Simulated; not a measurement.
**Mo (Im-3m): ballistic conductance**

Aim: how many channels does Mo (Im-3m) offer at the Fermi level, and how does that depend on direction?

Main program and level: unnamed code; plane-wave DFT, PBE, PAW files; ballistic transport by layer matching (Landauer), zero bias.

Report form: the programs' logs are mostly left out.

## (1) The starting structure

It takes space group Im-3m (No. 229, cubic). Conventional cell: a = 3.147 Å, b = 3.147 Å, c = 3.147 Å, α = 90.00°, β = 90.00°, γ = 90.00°. Nearest to Mo lie 8 Mo at 2.73 Å.

Coordinates:

```cif
data_structure
_symmetry_space_group_name_H-M 'Im-3m'
_symmetry_Int_Tables_number 229
_cell_length_a 3.1470
_cell_length_b 3.1470
_cell_length_c 3.1470
_cell_angle_alpha 90.000
_cell_angle_beta 90.000
_cell_angle_gamma 90.000
_cell_volume 31.17
loop_
_atom_site_label
_atom_site_type_symbol
_atom_site_symmetry_multiplicity
_atom_site_Wyckoff_symbol
_atom_site_fract_x
_atom_site_fract_y
_atom_site_fract_z
_atom_site_occupancy
Mo1 Mo 2 a 0.00000 0.00000 0.00000 1
```

## (2) The bulk crystal

A single point of the primitive cell comes first: the pressure and the density of states show where the cell and the Fermi level stand, and the states by energy give velocity sums over the whole Fermi surface.

input.yaml

```yaml
crystal:
  lattice:
    - [-1.5735, 1.5735, 1.5735]
    - [1.5735, -1.5735, 1.5735]
    - [1.5735, 1.5735, -1.5735]
  atoms:
    - { symbol: Mo, position: [0.0, 0.0, 0.0] }
hamiltonian:
  xc: pbe
scf:
  occupations: { method: fermi_dirac, width: 0.1 }
kpoints:
  mp_grid: { grid: [18, 18, 18] }
output:
  states_by_energy: { minimum_broadening: 0.025 }
  dos: { projected: false, e_range: [-8, 6], de: 0.05 }
  forces: true
  stress: true
```

Launch:

```bash
> dft run input.yaml --threads 8 --pin off --max-ram 14336MiB --backend cpu --events-out ev --progress --plain --runs-dir out
```

Wall time 33 s (8 threads of Arm Neoverse N1, shared host); peak memory 0.84 GiB.

Numbers from this step:

| Item | Value |
| --- | --- |
| free energy | -4956.0280 eV |
| energy at zero smearing | -4956.0171 eV |
| Fermi energy | 21.19 eV |
| pressure | 3.570 GPa |

Cut short of the highest computed levels, where the bands run out. The density of states by energy, zero at the Fermi level; read off at these points:

energy (eV), density of states (states/eV a cell) and a bar:
```
   -7.250       0.00 
   -7.000       0.03 
   -6.750       0.04 
   -6.500       0.06 #
   -6.250       0.07 #
   -6.000       0.09 #
   -5.750       0.11 #
   -5.500       0.14 ##
   -5.250       0.46 #####
   -5.000       0.98 ###########
   -4.750       1.10 ############
   -4.500       1.26 ##############
   -4.250       1.48 #################
   -4.050       1.53 #################
   -4.000       1.48 #################
   -3.750       1.21 ##############
   -3.500       0.48 #####
   -3.250       1.53 #################
   -3.000       2.51 ############################
   -2.750       1.39 ################
   -2.500       1.01 ###########
   -2.250       0.81 #########
   -2.000       1.07 ############
   -1.750       2.25 #########################
   -1.700       2.66 ##############################
   -1.500       1.51 #################
   -1.250       0.73 ########
   -1.000       0.58 #######
   -0.750       0.52 ######
   -0.500       0.51 ######
   -0.250       0.51 ######
    0.000       0.57 ######
    0.250       0.83 #########
    0.500       1.00 ###########
    0.750       1.05 ############
    1.000       1.29 ###############
    1.250       1.43 ################
    1.500       1.32 ###############
    1.700       1.77 ####################
    1.750       1.50 #################
    2.000       1.35 ###############
    2.250       1.77 ####################
```

The pressure of 3.6 GPa shows that this functional would expand the cell, by an amount that the stiffness sets; the lattice is kept as given.

## (3) Current along the normal of (100)

The cell is set up so that its first two vectors span the (100) plane. A perfect crystal passes every channel, so the count of right-moving states at the Fermi level is the result. The mesh across the current, 26×26, is finer than the density's, because channels open and close sharply across the zone. Energies from -0.27 to 0.27 eV in steps of 0.036 eV cover the slope of the Fermi function at 300 K, so the program can form a conductance.

System of this step: Mo. The structure is cubic, space group Im-3m (No. 229). Conventional cell: a = 3.147 Å, b = 3.147 Å, c = 3.147 Å, α = 90.00°, β = 90.00°, γ = 90.00°. Mo has 8 Mo at 2.73 Å nearest. built on the (1 0 0) plane.

input.yaml

```yaml
crystal:
  lattice:
    - [3.147, 0.0, 0.0]
    - [0.0, 3.147, 0.0]
    - [0.0, 0.0, 3.147]
  atoms:
    - { symbol: Mo, position: [0.0, 0.0, 0.0] }
    - { symbol: Mo, position: [0.5, 0.5, 0.5] }
hamiltonian:
  xc: pbe
scf:
  occupations: { method: fermi_dirac, width: 0.1 }
kpoints:
  mp_grid: { grid: [13, 13, 13] }
output:
  transmission:
    leads: [[0, 0]]
    kmesh: [26, 26]
    e_range: [-0.27, 0.27]
    de: 0.036
```

Elapsed: 69 s, on 8 threads; peak memory 0.35 GiB.

Numbers from this step:

| Property | Result |
| --- | --- |
| free energy | -9912.0596 eV |
| energy at zero smearing | -9912.0385 eV |
| cell area | 9.904 Å² |
| ballistic conductance of the lead | 1.27e15 S/m² |
| estimated errors of the lead's conductance | 0, 4.6, 0.1 % (band edges, k-mesh, distance from neutral) |
| lead conductance per cell | 1.617 G₀ |

Per spin. Open channels, zone mean, lead against energy, zero at the Fermi level:

| energy (eV) | open channels, zone mean, lead |
| --- | --- |
| -0.270 | 1.54 |
| -0.234 | 1.58 |
| -0.198 | 1.59 |
| -0.162 | 1.62 |
| -0.126 | 1.60 |
| -0.090 | 1.61 |
| -0.054 | 1.62 |
| -0.018 | 1.60 |
| 0.018 | 1.61 |
| 0.054 | 1.59 |
| 0.090 | 1.68 |
| 0.126 | 1.70 |
| 0.162 | 1.80 |
| 0.198 | 1.91 |
| 0.234 | 1.91 |
| 0.270 | 2.05 |

Open channels over k1 and k2. At -0.0180 eV from the Fermi level (the log's summary may quote the solved energy on the other side of it).

Values, 12 rows by 16 columns, each cell a mean:
```
1.97 1.78 0.46 0.00 0.00 0.85 3.22 3.97 4.00 3.85 2.52 0.14 0.00 0.00 1.06 1.92
0.62 0.38 0.18 0.00 0.00 0.00 1.20 3.06 3.38 2.50 0.46 0.00 0.00 0.00 0.33 0.38
0.00 0.00 0.00 0.00 0.02 0.44 1.40 2.59 2.77 2.25 0.94 0.20 0.00 0.00 0.00 0.00
1.18 0.52 0.00 0.09 0.67 1.52 1.96 2.00 2.00 2.00 1.88 1.18 0.43 0.00 0.14 0.62
3.69 3.09 1.41 1.51 1.72 2.00 3.43 3.69 3.69 3.69 2.78 1.95 1.54 1.44 1.93 3.51
4.00 3.99 3.38 2.97 2.28 2.00 3.69 4.00 4.00 4.00 2.92 2.00 2.64 2.96 3.79 4.00
4.00 3.85 2.81 2.67 2.12 2.00 3.69 4.00 4.00 4.00 2.92 2.00 2.30 2.63 3.31 3.97
2.65 1.91 0.38 0.53 1.25 1.92 2.65 2.77 2.77 2.77 2.36 1.72 0.98 0.38 0.78 2.31
0.38 0.00 0.00 0.00 0.25 1.02 1.75 2.14 2.23 2.02 1.52 0.67 0.09 0.00 0.00 0.00
0.00 0.00 0.00 0.00 0.00 0.11 1.22 2.79 3.00 2.36 0.59 0.02 0.00 0.00 0.00 0.00
1.51 1.17 0.39 0.00 0.00 0.36 1.95 3.61 3.85 3.15 1.23 0.06 0.00 0.00 0.80 1.23
2.00 1.92 0.67 0.00 0.07 1.42 3.64 4.00 4.00 3.99 2.89 0.72 0.00 0.00 1.36 2.00
```
Columns: k1 (b1) from -0.5 to 0.462; rows upwards: k2 (b2) from -0.5 to 0.462.

K parallel (0, 0); listed up to 1.5 Å⁻¹. The Im kz of the slowest decaying states by energy, zero at the Fermi level:

| energy (eV) | decay 1 (Å⁻¹) | decay 2 (Å⁻¹) | decay 3 (Å⁻¹) |
| --- | --- | --- | --- |
| -0.270 | 0.443 | 0.718 | 0.783 |
| -0.234 | 0.443 | 0.723 | 0.777 |
| -0.198 | 0.444 | 0.727 | 0.770 |
| -0.162 | 0.445 | 0.731 | 0.763 |
| -0.126 | 0.445 | 0.736 | 0.756 |
| -0.090 | 0.446 | 0.740 | 0.750 |
| -0.054 | 0.447 | 0.743 | 0.743 |
| -0.018 | 0.447 | 0.736 | 0.747 |
| 0.018 | 0.448 | 0.728 | 0.751 |
| 0.054 | 0.448 | 0.721 | 0.754 |
| 0.090 | 0.449 | 0.714 | 0.758 |
| 0.126 | 0.449 | 0.706 | 0.761 |
| 0.162 | 0.450 | 0.699 | 0.764 |
| 0.198 | 0.450 | 0.691 | 0.767 |
| 0.234 | 0.451 | 0.684 | 0.770 |
| 0.270 | 0.451 | 0.676 | 0.773 |

The program's largest error estimate for it is 4.6 %, from the k-mesh.

By hand: G/A = G0 N/A = 7.748×10⁻⁵ S × 1.617 / 9.904×10⁻²⁰ m² = 1.27×10¹⁵ S/m², with N the thermal mean of the channels per spin.

## (4) Current along the normal of (110)

The cell is set up so that its first two vectors span the (110) plane. A perfect crystal passes every channel, so the count of right-moving states at the Fermi level is the result.

This run holds the same structure in another cell (a 3.147 → 2.725 Å, b 3.147 → 2.725 Å, c 3.147 → 4.451 Å, γ 90.0 → 109.5°).

input.yaml

```yaml
crystal:
  lattice:
    - [2.7253819457, 0.0, 0.0]
    - [-0.9084606486, 2.5695147402, 0.0]
    - [0.0, 0.0, 4.4505300808]
  atoms:
    - { symbol: Mo, position: [0.0, 0.0, 0.0] }
    - { symbol: Mo, position: [0.5, 0.5, 0.5] }
hamiltonian:
  xc: pbe
scf:
  occupations: { method: fermi_dirac, width: 0.1 }
kpoints:
  mp_grid: { grid: [15, 15, 9] }
output:
  transmission:
    leads: [[0, 0]]
    kmesh: [32, 32]
    e_range: [-0.27, 0.27]
    de: 0.036
```

Wall time 80 s (8 threads); peak memory 0.41 GiB.

This step gave:

| Property | Result |
| --- | --- |
| free energy | -9912.0586 eV |
| energy at zero smearing | -9912.0375 eV |
| Fermi energy | 21.17 eV |
| cell area | 7.003 Å² |
| ballistic conductance of the lead | 1.20e15 S/m² |
| estimated errors of the lead's conductance | 0, 5.6, 0.4 % (band edges, k-mesh, distance from neutral) |
| lead conductance per cell | 1.088 G₀ |

Per spin. Table of open channels, zone mean, lead by energy, zero at the Fermi level:

| energy (eV) | open channels, zone mean, lead |
| --- | --- |
| -0.270 | 1.00 |
| -0.234 | 1.01 |
| -0.198 | 1.02 |
| -0.162 | 1.08 |
| -0.126 | 1.08 |
| -0.090 | 1.07 |
| -0.054 | 1.08 |
| -0.018 | 1.09 |
| 0.018 | 1.09 |
| 0.054 | 1.11 |
| 0.090 | 1.09 |
| 0.126 | 1.10 |
| 0.162 | 1.14 |
| 0.198 | 1.20 |
| 0.234 | 1.26 |
| 0.270 | 1.36 |

Open channels over k1 and k2. At -0.0180 eV from the Fermi level (the log's summary may quote the solved energy on the other side of it).

Values, 12 rows by 16 columns, each cell a mean:
```
2.00 2.00 1.50 1.00 0.00 0.00 0.38 1.75 2.00 2.00 1.00 0.00 0.50 1.00 1.88 2.00
1.50 1.50 1.38 2.00 1.00 0.13 0.00 0.12 1.00 1.06 0.62 0.50 0.56 1.00 1.06 1.50
0.62 0.62 1.62 2.81 2.00 1.75 0.38 0.00 0.00 0.50 1.00 1.00 1.00 0.81 0.62 0.62
0.00 0.00 0.38 1.75 2.00 2.81 2.62 0.62 0.62 1.00 1.62 1.31 1.00 1.00 0.00 0.00
1.00 0.13 0.00 0.12 1.37 2.75 2.44 1.50 1.88 1.50 1.31 1.38 0.87 0.69 1.38 1.75
2.00 1.75 0.38 0.00 0.00 1.00 1.69 2.00 2.00 2.00 1.38 0.50 0.00 0.00 2.00 2.00
2.00 2.00 1.00 0.25 0.25 1.12 1.69 2.00 2.00 1.88 1.50 1.00 0.00 0.00 0.38 1.75
0.62 1.00 0.56 1.00 1.00 1.94 1.38 1.31 1.31 1.94 3.00 2.56 1.38 0.12 0.00 0.12
0.00 0.00 0.31 1.00 1.00 1.25 1.25 0.25 0.25 0.88 2.25 2.25 2.00 1.75 0.00 0.00
1.00 1.00 1.00 1.00 0.88 1.00 0.88 0.00 0.00 0.00 0.38 1.75 2.69 2.75 1.00 1.00
1.87 1.69 1.06 1.00 0.06 0.12 1.44 1.75 1.38 0.12 0.00 0.12 0.75 1.12 1.88 1.88
2.00 2.00 1.50 1.00 0.00 0.00 1.62 2.00 2.00 1.75 0.00 0.00 0.50 1.00 2.00 2.00
```
Columns: k1 (b1) from -0.5 to 0.469; rows upwards: k2 (b2) from -0.5 to 0.469.

K parallel (0, 0); listed up to 1.5 Å⁻¹. Im kz of the slowest decaying states against energy, zero at the Fermi level:

| energy (eV) | decay 1 (Å⁻¹) | decay 2 (Å⁻¹) | decay 3 (Å⁻¹) |
| --- | --- | --- | --- |
| -0.270 | 0.428 | 0.513 | 1.03 |
| -0.234 | 0.425 | 0.519 | 1.02 |
| -0.198 | 0.423 | 0.526 | 1.02 |
| -0.162 | 0.421 | 0.532 | 1.01 |
| -0.126 | 0.418 | 0.538 | 1.01 |
| -0.090 | 0.415 | 0.544 | 1.00 |
| -0.054 | 0.412 | 0.550 | 0.995 |
| -0.018 | 0.408 | 0.555 | 0.989 |
| 0.018 | 0.405 | 0.561 | 0.983 |
| 0.054 | 0.401 | 0.566 | 0.977 |
| 0.090 | 0.397 | 0.571 | 0.971 |
| 0.126 | 0.392 | 0.576 | 0.964 |
| 0.162 | 0.388 | 0.581 | 0.958 |
| 0.198 | 0.383 | 0.586 | 0.951 |
| 0.234 | 0.378 | 0.591 | 0.945 |
| 0.270 | 0.372 | 0.595 | 0.938 |

The ballistic conductance of the lead is 1.2e15 S/m², 4.8 % under the 1.3e15 S/m² of the last finished run, within the error estimates, leads' steps apart, of 4.6 and 5.6 %.

## (5) Current along the normal of (111)

The cell is set up so that its first two vectors span the (111) plane. A perfect crystal passes every channel, so the count of right-moving states at the Fermi level is the result.

System of this step: Mo. The structure is cubic, space group Im-3m (No. 229). The conventional cell has a = 3.147 Å, b = 3.147 Å, c = 3.147 Å, α = 90.00°, β = 90.00°, γ = 90.00°. Mo has 8 Mo at 2.73 Å nearest. built on the (1 1 1) plane.

input.yaml

```yaml
crystal:
  lattice:
    - [4.4505300808, 0.0, 0.0]
    - [-2.2252650404, 3.8542721103, 0.0]
    - [0.0, 0.0, 2.7253819457]
  atoms:
    - { symbol: Mo, position: [0.0, 0.0, 0.0] }
    - { symbol: Mo, position: [0.3333333333, 0.6666666667, 0.3333333333] }
    - { symbol: Mo, position: [0.6666666667, 0.3333333333, 0.6666666667] }
hamiltonian:
  xc: pbe
scf:
  occupations: { method: fermi_dirac, width: 0.1 }
kpoints:
  mp_grid: { grid: [10, 10, 14] }
output:
  transmission:
    leads: [[0, 0]]
    kmesh: [22, 22]
    e_range: [-0.27, 0.27]
    de: 0.036
```

Elapsed: 2.2 min, on 8 threads; peak memory 0.63 GiB.

This step gave:

* free energy: -14868.0842 eV
* energy at zero smearing: -14868.0497 eV
* Fermi energy: 21.21 eV
* cell area: 17.15 Å²
* ballistic conductance of the lead: 1.29e15 S/m²
* estimated errors of the lead's conductance: 0, 3.5, 0.2 % (band edges, k-mesh, distance from neutral)
* lead conductance per cell: 2.848 G₀

Per spin. Table of open channels, zone mean, lead by energy, zero at the Fermi level:

| energy (eV) | open channels, zone mean, lead |
| --- | --- |
| -0.270 | 2.62 |
| -0.234 | 2.58 |
| -0.198 | 2.61 |
| -0.162 | 2.66 |
| -0.126 | 2.67 |
| -0.090 | 2.77 |
| -0.054 | 2.76 |
| -0.018 | 2.87 |
| 0.018 | 2.84 |
| 0.054 | 2.82 |
| 0.090 | 2.86 |
| 0.126 | 2.97 |
| 0.162 | 3.12 |
| 0.198 | 3.33 |
| 0.234 | 3.45 |
| 0.270 | 3.48 |

Open channels over k1 and k2. At -0.0180 eV from the Fermi level (the log's summary may quote the solved energy on the other side of it).

Ten even steps from '0' (0.00) to '9' (6.00):
```
6666610166666665303566
6688653356886665500556
6689885358898665500055
3668885335888663300003
1158855333558851100000
1035555333355553013553
3133333333333333313555
6655333333333333556666
6668533333333333586666
6688853333333333588866
6689855333333333558986
6668885333333333358886
6666685333333333335866
6666655333333333333556
3555313333333333333331
1355310355553333555530
1000001158855333558851
3300003366888533588866
6550005566898853588986
6655005566688653356886
6665303566666661016666
6666311366666663113666
```
Columns: k1 (b1) from -0.5 to 0.455; rows upwards: k2 (b2) from -0.5 to 0.455.

K parallel (0, 0); listed up to 1.5 Å⁻¹. The Im kz of the slowest decaying states by energy, zero at the Fermi level:

| energy (eV) | decay 1 (Å⁻¹) | decay 2 (Å⁻¹) | decay 3 (Å⁻¹) | decay 4 (Å⁻¹) |
| --- | --- | --- | --- | --- |
| -0.270 | 0.416 | 0.523 | 0.578 | 1.15 |
| -0.234 | 0.419 | 0.524 | 0.576 | 1.15 |
| -0.198 | 0.422 | 0.526 | 0.573 | 1.14 |
| -0.162 | 0.424 | 0.527 | 0.571 | 1.14 |
| -0.126 | 0.427 | 0.528 | 0.568 | 1.13 |
| -0.090 | 0.429 | 0.529 | 0.566 | 1.13 |
| -0.054 | 0.431 | 0.529 | 0.563 | 1.12 |
| -0.018 | 0.434 | 0.530 | 0.560 | 1.12 |
| 0.018 | 0.436 | 0.530 | 0.556 | 1.12 |
| 0.054 | 0.438 | 0.530 | 0.553 | 1.11 |
| 0.090 | 0.441 | 0.530 | 0.549 | 1.11 |
| 0.126 | 0.443 | 0.530 | 0.545 | 1.10 |
| 0.162 | 0.445 | 0.530 | 0.541 | 1.10 |
| 0.198 | 0.447 | 0.529 | 0.537 | 1.10 |
| 0.234 | 0.449 | 0.529 | 0.533 | 1.09 |
| 0.270 | 0.451 | 0.528 | 0.528 | 1.09 |

The ballistic conductance of the lead is 1.3e15 S/m², 6.8 % over the 1.2e15 S/m² of the last finished run, no more than the error estimates, leads' steps apart, of 5.6 and 3.5 % together.

## (6) Current along the normal of (211)

The cell is set up so that its first two vectors span the (211) plane. A perfect crystal passes every channel, so the count of right-moving states at the Fermi level is the result.

System of this step: Mo. Symmetry: Im-3m, No. 229, cubic system. Conventional cell: a = 3.147 Å, b = 3.147 Å, c = 3.147 Å, α = 90.00°, β = 90.00°, γ = 90.00°. Nearest to Mo lie 8 Mo at 2.73 Å. built on the (2 1 1) plane.

input.yaml

```yaml
crystal:
  lattice:
    - [2.7253819457, 0.0, 0.0]
    - [0.0, 4.4505300808, 0.0]
    - [0.0, 0.0, 7.7085442205]
  atoms:
    - { symbol: Mo, position: [0.0, 0.0, 0.0] }
    - { symbol: Mo, position: [0.3333333333, 0.5, 0.1666666667] }
    - { symbol: Mo, position: [0.6666666667, 0.0, 0.3333333333] }
    - { symbol: Mo, position: [0.0, 0.5, 0.5] }
    - { symbol: Mo, position: [0.3333333333, 0.0, 0.6666666667] }
    - { symbol: Mo, position: [0.6666666667, 0.5, 0.8333333333] }
hamiltonian:
  xc: pbe
scf:
  occupations: { method: fermi_dirac, width: 0.1 }
kpoints:
  mp_grid: { grid: [14, 9, 5] }
output:
  transmission:
    leads: [[0, 0]]
    kmesh: [30, 18]
    e_range: [-0.27, 0.27]
    de: 0.036
```

Run time: 12 min. Hardware: 8 threads; peak memory 0.85 GiB; 28 min of CPU time.

This step gave:

* free energy: -29736.1717 eV
* energy at zero smearing: -29736.1060 eV
* Fermi energy: 21.19 eV
* cell area: 12.13 Å²
* ballistic conductance of the lead: 1.24e15 S/m²
* estimated errors of the lead's conductance: 0, 4.9, 0.1 % (band edges, k-mesh, distance from neutral)
* lead conductance per cell: 1.947 G₀

Per spin. Table of open channels, zone mean, lead by energy, zero at the Fermi level:

| energy (eV) | open channels, zone mean, lead |
| --- | --- |
| -0.270 | 1.89 |
| -0.234 | 1.89 |
| -0.198 | 1.88 |
| -0.162 | 1.87 |
| -0.126 | 1.85 |
| -0.090 | 1.84 |
| -0.054 | 1.91 |
| -0.018 | 1.94 |
| 0.018 | 1.94 |
| 0.054 | 1.99 |
| 0.090 | 2.04 |
| 0.126 | 2.06 |
| 0.162 | 2.09 |
| 0.198 | 2.26 |
| 0.234 | 2.39 |
| 0.270 | 2.4 |

Open channels over k1 and k2. At -0.0180 eV from the Fermi level (the log's summary may quote the solved energy on the other side of it).

Ten even steps from '_' (1.00) to '@' (4.00):
```
--------**--------------@@----------@@--------------**------
********@@--**------****--------------****------**--@@******
********__----__--**----**--******--**----**--__----__******
****--______--____------__----**----__------____--______--**
________________--**--______------______--**--______________
____________--____------__----------__------____--__________
--------__----____------**----------**------____----__------
--------------____------**----------**------____------------
--------**----____------**----------**------____----**------
--------------____------**----------**------____------------
--------__----____------**----------**------____----__------
____________--____------__----------__------____--__________
________________--**--______------______--**--______________
****--______--____------__----**----__------____--______--**
********__----__--**----**--******--**----**--__----__******
********@@--**------****--------------****------**--@@******
--------**--------------@@----------@@--------------**------
------------------------@@----------@@----------------------
```
Columns: k1 (b1) from -0.5 to 0.467; rows upwards: k2 (b2) from -0.5 to 0.444.

K parallel (0, 0); listed up to 1.5 Å⁻¹. The Im kz of the slowest decaying states by energy, zero at the Fermi level:

| energy (eV) | decay 1 (Å⁻¹) | decay 2 (Å⁻¹) | decay 3 (Å⁻¹) | decay 4 (Å⁻¹) |
| --- | --- | --- | --- | --- |
| -0.270 | 0.382 | 0.471 | 0.533 | 0.616 |
| -0.234 | 0.385 | 0.469 | 0.525 | 0.615 |
| -0.198 | 0.388 | 0.467 | 0.517 | 0.614 |
| -0.162 | 0.390 | 0.464 | 0.509 | 0.613 |
| -0.126 | 0.393 | 0.462 | 0.500 | 0.611 |
| -0.090 | 0.396 | 0.459 | 0.492 | 0.610 |
| -0.054 | 0.398 | 0.456 | 0.483 | 0.608 |
| -0.018 | 0.401 | 0.453 | 0.474 | 0.607 |
| 0.018 | 0.403 | 0.450 | 0.464 | 0.605 |
| 0.054 | 0.406 | 0.447 | 0.454 | 0.603 |
| 0.090 | 0.408 | 0.444 | 0.444 | 0.601 |
| 0.126 | 0.410 | 0.433 | 0.441 | 0.599 |
| 0.162 | 0.412 | 0.422 | 0.438 | 0.596 |
| 0.198 | 0.411 | 0.414 | 0.434 | 0.594 |
| 0.234 | 0.399 | 0.416 | 0.431 | 0.591 |
| 0.270 | 0.386 | 0.418 | 0.427 | 0.589 |

The ballistic conductance of the lead is 1.2e15 S/m², 3.3 % under the 1.3e15 S/m² of the last finished run, within the error estimates, leads' steps apart, of 3.5 and 4.9 %.

[end of part 1 of 2]

[Logs are printed without paths, hosts, clocks, repeated set-up lines and the standing remarks that a program may print on its own settings, such as how far it seeks lower states.]

[Hosts, paths, dates, database ids (printed as entryN), source tags and the programs' standing remarks are cut or masked in the printed files.]
